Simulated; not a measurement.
# What other settings do to the phonons of CSeS (built on the sites of a database entry of CSO)

Wanted: the effect of changed and faulty phonon settings on CSeS (built on the sites of a database entry of CSO).

Method: DFT PBEsol, scalar-relativistic, plane waves, PAW.

This is a report of a sequence of runs, with most program output left out.

The structure was built from a prototype and need not be the compound's stable phase.

**1. Set-up**

The structure is trigonal, space group R3m (No. 160). The conventional cell has a = 6.659 Å, b = 6.659 Å, c = 6.901 Å, α = 90.00°, β = 90.00°, γ = 120.00°. C has 1 S at 1.55 Å and 1 Se at 1.70 Å nearest. Nearest to S lie 1 C at 1.55 Å. Nearest to Se lie 1 C at 1.70 Å. Farther neighbours and most contacts between anions are not listed.

**2. Modes at Γ**

The cell comes from relaxations at this level that are not shown. The zone centre comes first: it holds the modes that light can see, as far as symmetry allows. The response to a homogeneous field gives the Born charges and the dielectric tensor, and its change with displacement the Raman tensors.

The input, input.yaml:

```yaml
crystal:
  lattice:
    - [3.3296575095, 1.922377031, 2.3003501208]
    - [-3.3296575095, 1.922377031, 2.3003501208]
    - [0.0, -3.8447589472, 2.3003460382]
  atoms:
    - { symbol: C, position: [0.7698437678, 0.7698437678, 0.7698437678] }
    - { symbol: S, position: [0.5445756631, 0.5445756631, 0.5445756631] }
    - { symbol: Se, position: [1.0157805691, 1.0157805691, 1.0157805691] }
kpoints:
  mp_grid: { grid: [6, 6, 6] }
hamiltonian:
  xc: pbesol
scf:
  occupations: { method: fixed }
output:
  eigenvalues: true
phonons:
  method: dfpt
  dielectric: true
  rigid_motions: translations
  raman: true
```

Run with:

```sh
$ dft run input.yaml --threads 4 --pin off --max-ram 7168MiB --backend cpu --events-out ev --progress --plain --runs-dir out
```

Elapsed: 3 min, on 4 threads of Arm Neoverse V1, shared host; peak memory 1.3 GiB; 12 min of CPU time.

This step gave:

* gap on the k-mesh: 2.540 eV
* volume per atom: 29.45 Å³
* sum-rule residual before enforcement: 1.32e-4 eV/Å²
* miss of the charge sum rule: 7.47e-4 e
* estimated error of the dielectric tensor: 0.01477
* estimated error of the Born charges: 0.01706 e
* point group: 3m
* highest optical mode at the zone centre (no LO-TO term): 1409 cm⁻¹
* lowest optical zone-centre mode: 43.14 cm⁻¹
* mean high-frequency dielectric constant: 3.604
* largest Born charge (third of the trace): 1.114 e
* mean static dielectric constant: 3.833
* top of the zone-centre spectrum with the field: 1468 cm⁻¹

Without the LO-TO term. Patterns of degenerate modes are one choice out of their space. Modes at Γ, with each element's share of the kinetic energy:

```tsv
mode	frequency (cm⁻¹)	symmetry	C %	S %	Se %
1	0.0	acoustic	10	26	64
2	0.0	acoustic	10	26	64
3	0.0	acoustic	10	26	64
4	43.1	E	2	65	33
5	43.1	E	2	65	33
6	333.7	E	88	9	3
7	333.7	E	88	9	3
8	513.0	A1	4	62	34
9	1408.5	A1	86	12	2
```

Displacements in mode 4 (43.1 cm⁻¹), the largest set to 1:
```
C1   0.29 -0.18  0.00
S2   1.00 -0.62  0.00
Se3 -0.45  0.28  0.00
```

Displacements in mode 7 (333.7 cm⁻¹), the largest set to 1:
```
C1   1.00  0.00  0.00
S2  -0.19  0.00  0.00
Se3 -0.07  0.00  0.00
```

Before it was imposed, the acoustic sum rule was missed by 1.3e-4 eV/Å² and the charge sum rule by 7.5e-4 e. Small misses are needed for a sound result but don't prove that mesh and cutoff are converged. The lowest optical mode is real, 43.1 cm⁻¹.

**3. Phonons on a q mesh**

Stability and thermal properties need the whole zone. Linear response on a 2×2×2 q mesh gives force constants as far as a supercell of that size would, and the tensors from the zone-centre run are typed in so that the long-range dipole term is interpolated apart.

input.yaml, the sections that differ from step 2:

```yaml
phonons:
  method: dfpt
  qmesh: [2, 2, 2]
  temperatures: { t_max: 1000, t_step: 50 }
  qpath:
    path:
      - [[0.0, 0.0, 0.0], [0.5, 0.0, 0.0], [0.5, -0.5, 0.5], [0.40531491, -0.59468509, 0.40531491]]
      - [[0.40531491, 0.40531491, 0.40531491], [0.0, 0.0, 0.0], [0.5, -0.5, 0.0]]
    npoints: 10
  non_analytic_term:
    high_frequency_dielectric_tensor: [[2.5847, 0.0, 0.0], [0.0, 2.5847, 0.0], [0.0, 0.0, 5.6427]]
    born_effective_charges:
      - { species: C, tensor: [[-0.4545, 0.0, 0.0], [0.0, -0.4545, 0.0], [0.0, 0.0, 4.2509]] }
      - { species: S, tensor: [[0.2188, 0.0, 0.0], [0.0, 0.2188, 0.0], [0.0, 0.0, -2.4537]] }
      - { species: Se, tensor: [[0.2357, 0.0, 0.0], [0.0, 0.2357, 0.0], [0.0, 0.0, -1.7972]] }
    source: "zone-centre run at this cell"
# crystal, kpoints, hamiltonian, scf, output: as in step 2
```

Wall time 73 s (4 threads); peak memory 0.66 GiB; 4.7 min of CPU time.

This step gave:

| Item | Value |
| --- | --- |
| sum-rule residual before enforcement | 6.27e-5 eV/Å² |
| lowest frequency on the path | -25.88 cm⁻¹ |
| highest frequency on the path or at a solved wavevector | 1468 cm⁻¹ |
| lowest mode on the q mesh (acoustic modes at Γ apart) | -25.88 cm⁻¹ |

Frequencies (cm⁻¹) solved at each irreducible wavevector; negative means imaginary. Frequencies by wavevector, by row:

```tsv
q in reciprocal lattice units	star	mode 1	mode 2	mode 3	mode 4	mode 5	mode 6	mode 7	mode 8	mode 9
0 0 0	1	0	0	0	43.1	43.1	333.7	333.7	513	1408
0 0 -0.5	3	0.4	24.4	30	42.7	48.8	328.7	330.1	511.5	1446
0 -0.5 -0.5	3	-25.9	-2.4	27.4	38.7	51.5	335.3	338.8	512.2	1445
-0.5 -0.5 -0.5	1	2.2	2.2	25	47.6	47.6	329.2	329.2	510.3	1428
```

Symmetry leaves 4 wavevectors to solve. The lowest mode among them, the acoustic zeros apart, lies at q = (0, -0.5, -0.5) and is imaginary, 25.9i cm⁻¹, so the energy falls along it.

**4. Test: SCF threshold 1e-05 eV**

The change under test: SCF threshold 1e-05 eV. Left out, the threshold of a response run is 1e-10 eV or tighter, since second derivatives need a tighter ground state than energies do; the typed value is looser. Against the base run the input also has its own field response in place of the typed tensors and a cap on SCF iterations.

input.yaml, the sections that differ from step 3:

```yaml
scf:
  occupations: { method: fixed }
  max_iter: 70
  convergence: { dr2_threshold: 1.0e-05 }
phonons:
  method: dfpt
  dielectric: true
  rigid_motions: translations
  qmesh: [2, 2, 2]
  temperatures: { t_max: 1000, t_step: 50 }
  qpath:
    path:
      - [[0.0, 0.0, 0.0], [0.5, 0.0, 0.0], [0.5, -0.5, 0.5], [0.40531491, -0.59468509, 0.40531491]]
      - [[0.40531491, 0.40531491, 0.40531491], [0.0, 0.0, 0.0], [0.5, -0.5, 0.0]]
    npoints: 10
# crystal, kpoints, hamiltonian, output: as in step 3
```

The job ended after 1.7 min (4 threads; peak memory 0.75 GiB).

This step gave:

```yaml
sum_rule_residual_before_enforcement: 0.02607 eV/Å²
miss_of_the_charge_sum_rule: 4.71e-4 e
estimated_error_of_the_dielectric_tensor: 0.01486
estimated_error_of_the_born_charges: 0.02665 e
lowest_frequency_on_the_path: -25.89 cm⁻¹
mean_static_dielectric_constant: 3.834
lowest_mode_on_the_q_mesh_acoustic_modes_at_gamma_apart: -25.89 cm⁻¹
```

Frequencies (cm⁻¹) solved at each irreducible wavevector; negative means imaginary. Frequencies by wavevector, by row:

```tsv
q in reciprocal lattice units	star	mode 1	mode 2	mode 3	mode 4	mode 5	mode 6	mode 7	mode 8	mode 9
0 0 0	1	0	0	0	43.1	43.1	333.7	333.7	513	1408
0 0 -0.5	3	-0.6	24.4	29.9	42.6	48.8	328.7	330.1	511.5	1446
0 -0.5 -0.5	3	-25.9	-2.4	27.4	38.7	51.5	335.3	338.8	512.2	1445
-0.5 -0.5 -0.5	1	2.1	2.1	24.9	47.6	47.6	329.2	329.2	510.3	1428
```

Without the LO-TO term. Patterns of degenerate modes are one choice out of their space. The modes at Γ (shares of kinetic energy by element, %):

```tsv
mode	frequency (cm⁻¹)	symmetry	C %	S %	Se %
1	0.0	acoustic	10	26	64
2	0.0	acoustic	10	26	64
3	0.0	acoustic	10	26	64
4	43.1	E	2	65	33
5	43.1	E	2	65	33
6	333.7	E	88	9	3
7	333.7	E	88	9	3
8	513.0	A1	4	62	34
9	1408.5	A1	86	12	2
```

With SCF threshold 1e-05 eV the modes on the same q mesh, paired by rank, move by up to 1.0 cm⁻¹.

**5. Test: a typed displacement of 0.0005 Å**

The change under test: a typed displacement of 0.0005 Å. A short step drowns in force noise and a long one picks up anharmonic terms. Against the base run the input also has finite displacements, to which this key belongs, in place of linear response, in a 2×2×2 supercell and no typed dielectric and Born tensors.

Edit input.yaml of step 4 so:

```diff
@@ -15,4 +15,2 @@
   occupations: { method: fixed }
-  max_iter: 70
-  convergence: { dr2_threshold: 1.0e-05 }
 output:
@@ -20,6 +18,4 @@
 phonons:
-  method: dfpt
-  dielectric: true
-  rigid_motions: translations
-  qmesh: [2, 2, 2]
+  method: fd
+  supercell: [2, 2, 2]
   temperatures: { t_max: 1000, t_step: 50 }
@@ -30 +26,2 @@
     npoints: 10
+  amplitude: 0.0005
```

Run time: 3.5 min. Hardware: 4 threads; peak memory 2.2 GiB.

This step gave:

```yaml
atoms_in_the_supercell: 24
sum_rule_residual_before_enforcement: 0.003515 eV/Å²
miss_of_the_charge_sum_rule: 5.45e-4 e
estimated_error_of_the_dielectric_tensor: 0.01487
estimated_error_of_the_born_charges: 0.01696 e
lowest_frequency_on_the_path: -25.88 cm⁻¹
highest_optical_mode_at_the_zone_centre_no_lo_to_term: 1408 cm⁻¹
mean_high_frequency_dielectric_constant: 3.605
```

Without the LO-TO term. Patterns of degenerate modes are one choice out of their space. Modes at Γ, with each element's share of the kinetic energy:

```tsv
mode	frequency (cm⁻¹)	symmetry	C %	S %	Se %
1	0.0	acoustic	10	26	64
2	0.0	acoustic	10	26	64
3	0.0	acoustic	10	26	64
4	43.1	E	2	65	33
5	43.1	E	2	65	33
6	333.7	E	88	9	3
7	333.7	E	88	9	3
8	513.0	A1	4	62	34
9	1408.5	A1	86	12	2
```

With finite displacements and a typed displacement of 0.0005 Å in place of linear response, the modes at Γ move by less than 0.1 cm⁻¹.

**6. Test: Fermi-Dirac smearing 0.025 eV**

The change under test: Fermi-Dirac smearing 0.025 eV. Smearing changes how the states near the Fermi level or the gap screen a displacement. Against the base run the input also has no typed dielectric and Born tensors.

Edit input.yaml of step 5 so:

```diff
@@ -14,3 +14,3 @@
 scf:
-  occupations: { method: fixed }
+  occupations: { method: fermi_dirac, width: 0.025 }
 output:
@@ -18,4 +18,4 @@
 phonons:
-  method: fd
-  supercell: [2, 2, 2]
+  method: dfpt
+  qmesh: [2, 2, 2]
   temperatures: { t_max: 1000, t_step: 50 }
@@ -26,2 +26 @@
     npoints: 10
-  amplitude: 0.0005
```

Run time: 100 s. Hardware: 4 threads; peak memory 0.79 GiB; 6.4 min of CPU time.

Numbers from this step:

| Item | Value |
| --- | --- |
| sum-rule residual before enforcement | 7.19e-5 eV/Å² |
| highest optical mode at the zone centre (no LO-TO term) | 1409 cm⁻¹ |
| lowest mode on the q mesh (acoustic modes at Γ apart) | -25.88 cm⁻¹ |

Frequencies (cm⁻¹) solved at each irreducible wavevector; negative means imaginary. Frequencies by wavevector, by row:

(Unchanged from step 3.)

Without the LO-TO term. Patterns of degenerate modes are one choice out of their space. Modes at Γ, with each element's share of the kinetic energy:

```tsv
mode	frequency (cm⁻¹)	symmetry	C %	S %	Se %
1	0.0	acoustic	10	26	64
2	0.0	acoustic	10	26	64
3	0.0	acoustic	10	26	64
4	43.1	E	2	65	33
5	43.1	E	2	65	33
6	333.7	E	88	9	3
7	333.7	E	88	9	3
8	513.0	A1	4	62	34
9	1408.5	A1	86	12	2
```

With Fermi-Dirac smearing 0.025 eV the modes on the same q mesh, paired by rank, move by less than 0.1 cm⁻¹. The gap is many times the width, so the smearing changes the occupations by next to nothing.

**7. What came out**

```yaml
highest_optical_mode_at_the_zone_centre_no_lo_to_term_base: 1409 cm⁻¹
lowest_optical_zone_centre_mode_base: 43.1 cm⁻¹
highest_optical_mode_at_the_zone_centre_no_lo_to_term_scf_threshold_1e_05_ev: 1409 cm⁻¹
lowest_optical_zone_centre_mode_scf_threshold_1e_05_ev: 43.1 cm⁻¹
highest_optical_mode_at_the_zone_centre_no_lo_to_term_a_typed_displacement_of_0p0005_a: 1408 cm⁻¹
lowest_optical_zone_centre_mode_a_typed_displacement_of_0p0005_a: 43.1 cm⁻¹
highest_optical_mode_at_the_zone_centre_no_lo_to_term_fermi_dirac_smearing_0p025_ev: 1409 cm⁻¹
lowest_optical_zone_centre_mode_fermi_dirac_smearing_0p025_ev: 43.1 cm⁻¹
```

What this shows: Of the tests that ran, the largest move (1.0 cm⁻¹) comes with SCF threshold 1e-05 eV. With SCF threshold 1e-05 eV the modes on the same q mesh, paired by rank, move by up to 1.0 cm⁻¹. With finite displacements and a typed displacement of 0.0005 Å in place of linear response, the modes at Γ move by less than 0.1 cm⁻¹. With Fermi-Dirac smearing 0.025 eV the modes on the same q mesh, paired by rank, move by less than 0.1 cm⁻¹. The gap is many times the width, so the smearing changes the occupations by next to nothing. The base run itself has imaginary modes: it ran to its end, but the structure is not a minimum. The q mesh stands for a supercell only 9.0 Å across, so branches between the solved wavevectors are rough. The program warns that the interpolation holds no quadrupole term, so branches close to Γ can be off in this crystal. The starting cell was built on a prototype and not taken from a measurement, so the phase need not exist. These are harmonic frequencies at zero temperature: anharmonic shifts, linewidths and thermal expansion are left out.

[Logs are printed without paths, hosts, clocks, repeated set-up lines and the standing remarks that a program may print on its own settings, such as how far it seeks lower states.]

[Hosts, paths, dates, database ids (printed as entryN), source tags and the programs' standing remarks are cut or masked in the printed files.]
